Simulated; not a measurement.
# FeCo/KZnF3/FeCo: the effect of an inserted layer, part 8 of 11

Aim: how does a layer inserted at one face change the conductance of FeCo/KZnF3/FeCo? Both electrodes are FeCo B2(001) sqrt2 x sqrt2; the barrier is KZnF3 perovskite(001) (ZnF2 and ZnF2 faces). In the first transport cell, after relaxation, the nearest pair of electrode and barrier is Co–F at 2.12 Å, along the normal, at the lower face and Co–F at 2.12 Å, along the normal, at the upper one. Added layers are forced onto the same net, whatever their own spacing. A cell of one octahedron a layer forbids their tilts. All share a net of side 4.068 Å, which strains the lower electrode by +1.3 % and the barrier by -1.3 %, against typed lattice constants near PBE's. The first steps treat the bulk electrodes alone.

PBE DFT, plane waves, PAW files (the session's first sound run).

So far. Step 7 (Relaxing the interfaces, 33 atoms, inserted 2 monolayer …): The largest force component on a free atom ends at 0.023 eV/Å. At one or more of this run's solves the program warned of density in the dipole ramp over its bound, where dipole, forces and levels can be off. Step 8 (T(E) of the junction, inserted 2 monolayer of Al at the …): At the Fermi level the transmission is 5.5e-4 (up) and 1.7e-4 (down), as a zone mean for one spin on this coarse mesh.

The structure was built from a prototype and need not be the compound's stable phase.

### Step 9. Conductance on a fine mesh, inserted 2 monolayer of Al at the left face, gap between the electrodes 17.64 Å

Level of this step: PBE DFT, plane waves, PAW files; ballistic transmission by layer matching between semi-infinite leads.

The conductance of the changed junction, on the mesh and energies of the first conductance run.

Contents of input.yaml:

```yaml
crystal:
  lattice:
    - [4.068, 0.0, 0.0]
    - [0.0, 4.068, 0.0]
    - [0.0, 0.0, 70.7358779721]
  atoms:
    - { symbol: Co, position: [0.5, 0.0, 0.0989596821], spin: 1.7 }
    - { symbol: Co, position: [0.0, 0.5, 0.0989596821], spin: 1.7 }
    - { symbol: Fe, position: [0.0, 0.0, 0.1187916546], spin: 2.4 }
    - { symbol: Fe, position: [0.5, 0.5, 0.1187916546], spin: 2.4 }
    - { symbol: Co, position: [0.5, 0.0, 0.138623627], spin: 1.7 }
    - { symbol: Co, position: [0.0, 0.5, 0.138623627], spin: 1.7 }
    - { symbol: Fe, position: [0.0, 0.0, 0.1584555994], spin: 2.4 }
    - { symbol: Fe, position: [0.5, 0.5, 0.1584555994], spin: 2.4 }
    - { symbol: Co, position: [0.5, 0.0, 0.1782875718], spin: 1.7 }
    - { symbol: Co, position: [0.0, 0.5, 0.1782875718], spin: 1.7 }
    - { symbol: Fe, position: [0.0, 0.0, 0.1981195443], spin: 2.4 }
    - { symbol: Fe, position: [0.5, 0.5, 0.1981195443], spin: 2.4 }
    - { symbol: Co, position: [0.5, 0.0, 0.2179515167], spin: 1.7 }
    - { symbol: Co, position: [0.0, 0.5, 0.2179515167], spin: 1.7 }
    - { symbol: Fe, position: [0.0, 0.0, 0.2377834891], spin: 2.4 }
    - { symbol: Fe, position: [0.5, 0.5, 0.2377834891], spin: 2.4 }
    - { symbol: Co, position: [0.5, 0.0, 0.2576154616], spin: 1.7 }
    - { symbol: Co, position: [0.0, 0.5, 0.2576154616], spin: 1.7 }
    - { symbol: Fe, position: [0.0, 0.0, 0.277447434], spin: 2.4 }
    - { symbol: Fe, position: [0.5, 0.5, 0.277447434], spin: 2.4 }
    - { symbol: Co, position: [0.5, 0.0, 0.2972794064], spin: 1.7 }
    - { symbol: Co, position: [0.0, 0.5, 0.2972794064], spin: 1.7 }
    - { symbol: Fe, position: [0.0, 0.0, 0.3171113788], spin: 2.4 }
    - { symbol: Fe, position: [0.5, 0.5, 0.3171113788], spin: 2.4 }
    - { symbol: Co, position: [0.5, 0.0, 0.3369433513], spin: 1.7 }
    - { symbol: Co, position: [0.0, 0.5, 0.3369433513], spin: 1.7 }
    - { symbol: Fe, position: [0.0, 0.0, 0.3567753237], spin: 2.4 }
    - { symbol: Fe, position: [0.5, 0.5, 0.3567753237], spin: 2.4 }
    - { symbol: Co, position: [0.5, 0.0, 0.3762155487], spin: 1.7 }
    - { symbol: Co, position: [0.0, 0.5, 0.3762155487], spin: 1.7 }
    - { symbol: Al, position: [0.0, 0.0, 0.3967447419] }
    - { symbol: Al, position: [0.5, 0.5, 0.3962424336] }
    - { symbol: Al, position: [0.5, 0.0, 0.4245724479] }
    - { symbol: Al, position: [0.0, 0.5, 0.4245724479] }
    - { symbol: F, position: [0.5, 0.0, 0.4527606391] }
    - { symbol: F, position: [0.0, 0.5, 0.4527606391] }
    - { symbol: Zn, position: [0.5, 0.5, 0.4597508421] }
    - { symbol: F, position: [0.5, 0.5, 0.4868100647] }
    - { symbol: K, position: [0.0, 0.0, 0.4977026633] }
    - { symbol: F, position: [0.5, 0.0, 0.5227249286] }
    - { symbol: F, position: [0.0, 0.5, 0.5227249286] }
    - { symbol: Zn, position: [0.5, 0.5, 0.5293371131] }
    - { symbol: F, position: [0.5, 0.5, 0.5563277113] }
    - { symbol: K, position: [0.0, 0.0, 0.5672946665] }
    - { symbol: F, position: [0.5, 0.0, 0.5929895297] }
    - { symbol: F, position: [0.0, 0.5, 0.5929895297] }
    - { symbol: Zn, position: [0.5, 0.5, 0.6030901264] }
    - { symbol: Co, position: [0.5, 0.0, 0.6255666546], spin: 1.7 }
    - { symbol: Co, position: [0.0, 0.5, 0.6255666546], spin: 1.7 }
    - { symbol: Fe, position: [0.0, 0.0, 0.6432246763], spin: 2.4 }
    - { symbol: Fe, position: [0.5, 0.5, 0.6432246763], spin: 2.4 }
    - { symbol: Co, position: [0.5, 0.0, 0.6630566487], spin: 1.7 }
    - { symbol: Co, position: [0.0, 0.5, 0.6630566487], spin: 1.7 }
    - { symbol: Fe, position: [0.0, 0.0, 0.6828886212], spin: 2.4 }
    - { symbol: Fe, position: [0.5, 0.5, 0.6828886212], spin: 2.4 }
    - { symbol: Co, position: [0.5, 0.0, 0.7027205936], spin: 1.7 }
    - { symbol: Co, position: [0.0, 0.5, 0.7027205936], spin: 1.7 }
    - { symbol: Fe, position: [0.0, 0.0, 0.722552566], spin: 2.4 }
    - { symbol: Fe, position: [0.5, 0.5, 0.722552566], spin: 2.4 }
    - { symbol: Co, position: [0.5, 0.0, 0.7423845384], spin: 1.7 }
    - { symbol: Co, position: [0.0, 0.5, 0.7423845384], spin: 1.7 }
    - { symbol: Fe, position: [0.0, 0.0, 0.7622165109], spin: 2.4 }
    - { symbol: Fe, position: [0.5, 0.5, 0.7622165109], spin: 2.4 }
    - { symbol: Co, position: [0.5, 0.0, 0.7820484833], spin: 1.7 }
    - { symbol: Co, position: [0.0, 0.5, 0.7820484833], spin: 1.7 }
    - { symbol: Fe, position: [0.0, 0.0, 0.8018804557], spin: 2.4 }
    - { symbol: Fe, position: [0.5, 0.5, 0.8018804557], spin: 2.4 }
    - { symbol: Co, position: [0.5, 0.0, 0.8217124282], spin: 1.7 }
    - { symbol: Co, position: [0.0, 0.5, 0.8217124282], spin: 1.7 }
    - { symbol: Fe, position: [0.0, 0.0, 0.8415444006], spin: 2.4 }
    - { symbol: Fe, position: [0.5, 0.5, 0.8415444006], spin: 2.4 }
    - { symbol: Co, position: [0.5, 0.0, 0.861376373], spin: 1.7 }
    - { symbol: Co, position: [0.0, 0.5, 0.861376373], spin: 1.7 }
    - { symbol: Fe, position: [0.0, 0.0, 0.8812083454], spin: 2.4 }
    - { symbol: Fe, position: [0.5, 0.5, 0.8812083454], spin: 2.4 }
    - { symbol: Co, position: [0.5, 0.0, 0.9010403179], spin: 1.7 }
    - { symbol: Co, position: [0.0, 0.5, 0.9010403179], spin: 1.7 }
magnetization:
  spin_polarized: true
kpoints:
  mp_grid: { grid: [8, 8, 1] }
scf:
  occupations: { method: fermi_dirac, width: 0.1 }
  max_iter: 150
hamiltonian:
  xc: pbe
output:
  transmission:
    kmesh: [18, 18]
    e_range: [-0.26, 0.27]
    de: 0.0375
    leads: [[12, 16], [61, 65]]
```

Run with:

```sh
$ dft run input.yaml --threads 8 --pin off --max-ram 40960MiB --backend cuda --events-out ev --progress --plain --runs-dir out
```

Numbers of over 12 decimals in the logs are rounded to 6 here.

The program printed:

```text
[...]
Crystal: 77 atoms, lattice volume = 1170.581 Å³
Basis set: ecut = 420 eV, 22965 PW (Γ)
Bands: 742, of which v1, the nominal top of the filled ones, is band 557 counted from 1 (556 counted from 0)
Symmetry: 8 space group operations
[...]
k-points: 15 of 64
[...]
Starting moments: Σ|m| = 121.6 μB on 60 of 77 sites
[...]
SCF iter   1: F=—  HF=-311137.933960 eV  |F-HF|=—  |Δ(HF+E_count)|=         —  Δρ=9.40e-2 (↑3.33e-2 ↓9.40e-2)  dr2=1.69e2  dr2_m=3.31e1  M=135.967 μB ∫|m|=138.266 μB  β_m=0.30  ethr=3.10e-3  ⟨swp⟩=6.3  Hψ=87549  notcnv=0  defer=1623
[...]
SCF iter   5: F=—  HF=-311146.968371 eV  |F-HF|=—  |Δ(HF+E_count)|=    3.14e0  Δρ=4.37e-3 (↑4.37e-3 ↓4.11e-3)  dr2=1.01e0  dr2_m=4.45e-2  M=132.348 μB ∫|m|=140.501 μB  β_m=0.50  ethr=5.96e-4  ⟨swp⟩=2.1  Hψ=34031  notcnv=0  defer=2664
[...]
SCF 1 converged in 17 iterations: F = -311147.048153 eV  dr2 = 8.34e-9
[...]
SCF converged after 17 iterations
[...]
--- Transmission ---
  basis      : 145 plane waves across, 60 finite elements along
  points     : 55, standing for a mesh of 18 x 18
[...]
filled         : 48.9 meV under the level at which it is neutral
    channels       : 2.194444e0 up, 1.669753e0 down
[...]
slowest decay  : 0.0073 /Å at (0.2778, 0.2778)
[...]
filled         : 48.0 meV under the level at which it is neutral
    channels       : 2.194444e0 up, 1.719136e0 down
[...]
slowest decay  : 0.0172 /Å at (0.3889, 0.0000)
  junction   : crystal 0 to crystal 1, 16.12 to 53.21 Å
    transmission   : 6.484667e-4 up, 2.816605e-4 down
[...]
resistance     : 4.4208e0 Ω µm² beyond half of each lead's own
```

It took 2.8 min on 1 × NVIDIA GB200 with 8 threads of Arm Neoverse V2, shared host; peak memory 3.6 GiB; 18 min of CPU time.

This step gave:

* transmission at the Fermi level, spin up: 6.48e-4
* transmission at the Fermi level, spin down: 2.82e-4
* ballistic conductance of the upper lead: 9.14e14 S/m²
* junction conductance: 2.26e11 S/m²
* error estimates by source, in the log's order: 2, 10.2, 21.6, 23.3, 14.6 %
* resistance-area product beyond the leads: 4.421 Ω um²

Each spin. Transmission, zone mean against energy, zero at the Fermi level:

| energy (eV) | transmission, up | transmission, down |
| --- | --- | --- |
| -0.260 | 6.4e-4 | 2.7e-5 |
| -0.223 | 6.3e-4 | 9.9e-6 |
| -0.185 | 6.3e-4 | 1.3e-5 |
| -0.147 | 6.3e-4 | 1.4e-5 |
| -0.110 | 6.3e-4 | 2.9e-5 |
| -0.072 | 6.3e-4 | 5.6e-5 |
| -0.035 | 6.4e-4 | 7.2e-5 |
| 0.003 | 6.5e-4 | 2.8e-4 |
| 0.040 | 7.6e-4 | 1.1e-4 |
| 0.077 | 9.2e-4 | 1.9e-4 |
| 0.115 | 0.00127 | 1.4e-4 |
| 0.152 | 0.00144 | 2.3e-4 |
| 0.190 | 0.00148 | 1.7e-4 |
| 0.228 | 0.00153 | 1.5e-4 |
| 0.265 | 0.00163 | 8.9e-5 |

Each spin. Table of open channels, zone mean by energy, zero at the Fermi level:

| energy (eV) | lower lead, up | upper lead, up | lower lead, down | upper lead, down |
| --- | --- | --- | --- | --- |
| -0.260 | 2.00 | 2.00 | 0.701 | 0.713 |
| -0.223 | 2.05 | 2.05 | 0.762 | 0.799 |
| -0.185 | 2.06 | 2.06 | 0.812 | 0.861 |
| -0.147 | 2.11 | 2.11 | 0.929 | 0.929 |
| -0.110 | 2.08 | 2.08 | 1.09 | 1.09 |
| -0.072 | 2.16 | 2.16 | 1.23 | 1.22 |
| -0.035 | 2.22 | 2.22 | 1.44 | 1.44 |
| 0.003 | 2.19 | 2.19 | 1.67 | 1.72 |
| 0.040 | 2.24 | 2.24 | 1.94 | 1.94 |
| 0.077 | 2.23 | 2.26 | 2.23 | 2.23 |
| 0.115 | 2.31 | 2.31 | 2.58 | 2.61 |
| 0.152 | 2.34 | 2.34 | 2.95 | 3.03 |
| 0.190 | 2.32 | 2.32 | 3.65 | 3.66 |
| 0.228 | 2.38 | 2.38 | 4.00 | 4.00 |
| 0.265 | 2.40 | 2.40 | 4.04 | 4.01 |

Transmission over k1 and k2. At 0.0025 eV from the Fermi level, spin up; zeros and values more than six decades under the largest are shown at that floor.

log10 of the mean of each cell; the least values stand at a floor. Values, 12 rows by 16 columns:
```
-7.5 -7.7 -7.7 -7.5 -7.3 -7.4 -7.6 -6.8 -6.7 -6.9 -7.6 -7.4 -7.3 -7.5 -7.7 -7.7
-7.3 -7.6 -7.6 -7.3 -7.3 -7.6 -7.1 -4.8 -4.7 -4.8 -7.2 -7.6 -7.3 -7.3 -7.6 -7.6
-8.0 -7.5 -7.1 -6.8 -5.3 -4.3 -3.7 -3.4 -3.4 -3.4 -3.7 -4.4 -5.4 -6.9 -7.0 -7.6
-7.9 -7.5 -7.3 -5.5 -4.1 -3.3 -2.9 -2.7 -2.7 -2.7 -2.9 -3.4 -4.2 -5.6 -7.3 -7.5
-8.0 -7.3 -5.5 -4.5 -3.3 -2.8 -2.4 -2.2 -2.3 -2.2 -2.4 -2.8 -3.4 -4.6 -5.7 -7.6
-8.0 -6.8 -5.0 -4.2 -3.2 -2.7 -2.4 -2.2 -2.4 -2.2 -2.4 -2.7 -3.3 -4.2 -5.2 -7.1
-8.0 -7.1 -5.2 -4.3 -3.3 -2.7 -2.4 -2.1 -2.2 -2.2 -2.4 -2.7 -3.4 -4.4 -5.4 -7.4
-7.9 -7.6 -7.3 -5.0 -3.7 -3.0 -2.6 -2.5 -2.5 -2.5 -2.7 -3.1 -3.8 -5.1 -7.3 -7.7
-8.0 -7.4 -7.1 -6.6 -5.0 -4.1 -3.5 -3.2 -3.1 -3.2 -3.5 -4.1 -5.1 -6.7 -7.1 -7.5
-7.5 -7.5 -7.4 -7.4 -6.8 -5.6 -4.9 -4.3 -4.2 -4.4 -4.9 -5.7 -6.8 -7.4 -7.4 -7.6
-7.3 -7.7 -7.6 -7.4 -7.1 -7.3 -7.3 -6.6 -6.4 -6.6 -7.3 -7.2 -7.1 -7.4 -7.5 -7.8
-8.0 -7.6 -7.3 -7.6 -8.0 -7.8 -8.0 -8.0 -8.0 -8.0 -8.0 -7.8 -8.0 -7.6 -7.3 -7.7
```
Columns: k1 (b1) from -0.5 to 0.444; rows upwards: k2 (b2) from -0.5 to 0.444.

Transmission over k1 and k2. At 0.0025 eV from the Fermi level, spin dn; zeros and values more than six decades under the largest are shown at that floor.

log10 of the mean of each cell; the least values stand at a floor. Values, 12 rows by 16 columns:
```
-8.2 -8.2 -8.2 -8.2 -8.2 -8.2 -8.2 -8.2 -8.2 -8.2 -8.2 -8.2 -8.2 -8.2 -8.2 -8.2
-8.2 -8.2 -8.2 -8.2 -8.2 -8.2 -8.2 -8.2 -8.2 -8.2 -8.2 -8.2 -8.2 -8.2 -8.2 -8.2
-8.2 -8.2 -8.2 -8.2 -8.2 -5.6 -2.8 -3.4 -4.7 -3.2 -2.9 -5.7 -8.2 -8.2 -8.2 -8.2
-8.2 -8.2 -8.2 -8.2 -5.4 -4.3 -2.5 -3.2 -4.5 -3.0 -2.6 -4.4 -5.5 -8.2 -8.2 -8.2
-8.2 -8.2 -8.2 -8.2 -2.6 -2.6 -2.8 -3.3 -4.0 -3.2 -2.8 -2.5 -2.7 -8.2 -8.2 -8.2
-8.2 -8.2 -8.2 -8.2 -4.0 -4.0 -3.9 -3.6 -4.1 -3.6 -3.9 -4.0 -4.1 -8.2 -8.2 -8.2
-8.2 -8.2 -8.2 -8.2 -2.9 -2.8 -3.0 -3.3 -3.8 -3.3 -3.0 -2.8 -3.0 -8.2 -8.2 -8.2
-8.2 -8.2 -8.2 -8.2 -2.9 -2.9 -2.7 -3.3 -4.5 -3.1 -2.7 -2.8 -3.0 -8.2 -8.2 -8.2
-8.2 -8.2 -8.2 -8.2 -8.2 -5.3 -2.5 -3.1 -4.4 -2.9 -2.6 -5.4 -8.2 -8.2 -8.2 -8.2
-8.2 -8.2 -8.2 -8.2 -8.2 -8.2 -8.2 -8.2 -8.2 -8.2 -8.2 -8.2 -8.2 -8.2 -8.2 -8.2
-8.2 -8.2 -8.2 -8.2 -8.2 -8.2 -8.2 -8.2 -8.2 -8.2 -8.2 -8.2 -8.2 -8.2 -8.2 -8.2
-8.2 -8.2 -8.2 -8.2 -8.2 -8.2 -8.2 -8.2 -8.2 -8.2 -8.2 -8.2 -8.2 -8.2 -8.2 -8.2
```
Columns: k1 (b1) from -0.5 to 0.444; rows upwards: k2 (b2) from -0.5 to 0.444.

G = 2.3e11 S/m² (1/G = 4.42 Ω µm²), 1.1 times the clean junction, a change inside the error estimates. The largest error estimate is 23 %, from the leads' potential steps. In the worse lead the potential repeats within 23 meV, which the program lets pass, though it still puts 23 % of error on the junction's conductance through them.

(Part 8 of 11 ends here.)

[Logs are printed without paths, hosts, clocks, repeated set-up lines and the standing remarks that a program may print on its own settings, such as how far it seeks lower states.]

[Hosts, paths, dates, database ids (printed as entryN), source tags and the programs' standing remarks are cut or masked in the printed files.]
